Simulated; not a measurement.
Computed results, one entry a study.

## V(100) / 5.5 Å vacuum / Mo(100) under bias

The cell holds 30 atoms: 16 V and 14 Mo. Cell: a = 3.026 Å, b = 3.026 Å, c = 64.319 Å, α = 90.0°, β = 90.0°, γ = 90.0°. It derives from V and Mo. Regions: left lead, 16 atoms (16 V); right lead, 14 atoms (14 Mo). Vacuum lies along c.

| Quantity | Value |
| --- | --- |
| method | plane-wave DFT, LDA, PAW files; density and current solved under bias between two reservoirs (Landauer), atoms on ideal sites; PAW set soft_1 (and 2 further levels or steps) |
| program | unnamed code |
| settings of one run | cutoff 420 eV, 6×6×1 k-mesh, Fermi-Dirac occupations, smearing width 0.1 eV, left face V(100), right face Mo(100), gap 5.5 A, plane to plane, PAW set soft 1 |
| cost | 2 runs, 70 min in all on 4 threads of Arm Neoverse V1, shared host (the runs of this entry) |
| notes | This run has no spin polarisation, although V can carry a moment. The program’s warnings: xc potential rough in thin density. |
| conductance at 0 V | 7.5e13 S/m² |
| current density at -0.6 V | -4.18e13 A/m² |
| current density at -0.3 V | -2.08e13 A/m² |
| current density at 0.3 V | 2.08e13 A/m² |
| current density at 0.6 V | 4.25e13 A/m² |
| voltage drop at 0.6 V | 0.562 V |

The junction passes 4.2e13 A/m² at 0.6 V and has a conductance of 7.5e13 S/m² at 0 V. With 0.088 G0 per surface cell the junction lies between tunnelling and contact.

[Hosts, paths, dates, database ids (printed as entryN), source tags and the programs' standing remarks are cut or masked in the printed files.]
